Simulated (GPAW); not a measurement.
**C K-edge XANES of rock-salt (TiC)₁₋ₓ(ZrC)ₓ at x = 0.125**

The cell holds 16 atoms: 7 Ti, 8 C and 1 Zr. Its edges and angles: a = 6.186 Å, b = 6.186 Å, c = 6.186 Å, α = 60.0°, β = 60.0°, γ = 60.0°. 16-atom rock-salt cell, 1 of 8 Ti sites taken by Zr at random, lattice constants typed for the ends and interpolated (Vegard), atoms relaxed.

```
method                                          : X-ray absorption from dipole matrix elements to empty bands, plane-wave PAW PBE (and 2 further levels or steps)
program                                         : GPAW 26.7.0
settings of one run                             : absorber element C, edge K, core hole XCH, cutoff 500 eV, 4×4×4 k-mesh, smearing width 0.1 eV, charge keyword -1 e, hole distance 6.186 Å, k mesh spectrum 6×6×6, empty bands 128, core width tabulated 0.0868 eV
cost                                            : 6 runs, 27 min in all on 4 MPI ranks of Arm Neoverse V2, shared host (the runs of this entry)
notes                                           : The holes are only 6.2 Å apart, so the shape is probably not converged with cell size; no larger cell was run here.
absorber and edge                               : C K, atom 2 of the ground-state input (counted from 1)
surroundings                                    : 1 Ti at 2.14 Å, 4 Ti at 2.19 Å and 1 Zr at 2.24 Å (distorted octahedral)
highest intensity below 16 eV                   : 3.1 eV above the zero, height 2.09
photon energy of the zero, with the added terms : 281.2 eV (raw 287.9 eV; uncertain by a few eV)
```

The C K edge of atom 2, with 1 Ti at 2.14 Å, 4 Ti at 2.19 Å and 1 Zr at 2.24 Å (distorted octahedral), has its highest intensity of the first 16 eV at 3.1 eV above the zero, near 284 eV in photon energy (uncertain by a few eV), 2.1 times the mean level of the first 20 eV (Gaussian full width 0.9 eV up to 4 eV, rising linearly to 3.5 eV at 25 eV). At the C K edge of atom 2 polarisation matters most near 8.8 eV, where the curves differ by 1.4 on this scale.

[Logs are printed without paths, hosts, clocks, repeated set-up lines and the standing remarks that a program may print on its own settings, such as how far it seeks lower states.]

[Hosts, paths, dates, database ids (printed as entryN), source tags and the programs' standing remarks are cut or masked in the printed files.]

[Lists of maxima count a maximum above −3 eV only where it reaches 4 % of the highest in the window and stands out from its surroundings by 2 % of it (1.5 % where it reaches 55 %); shoulders and weaker maxima are passed over, and of the rest the first, up to two pre-edge ones and the few strongest are named.]
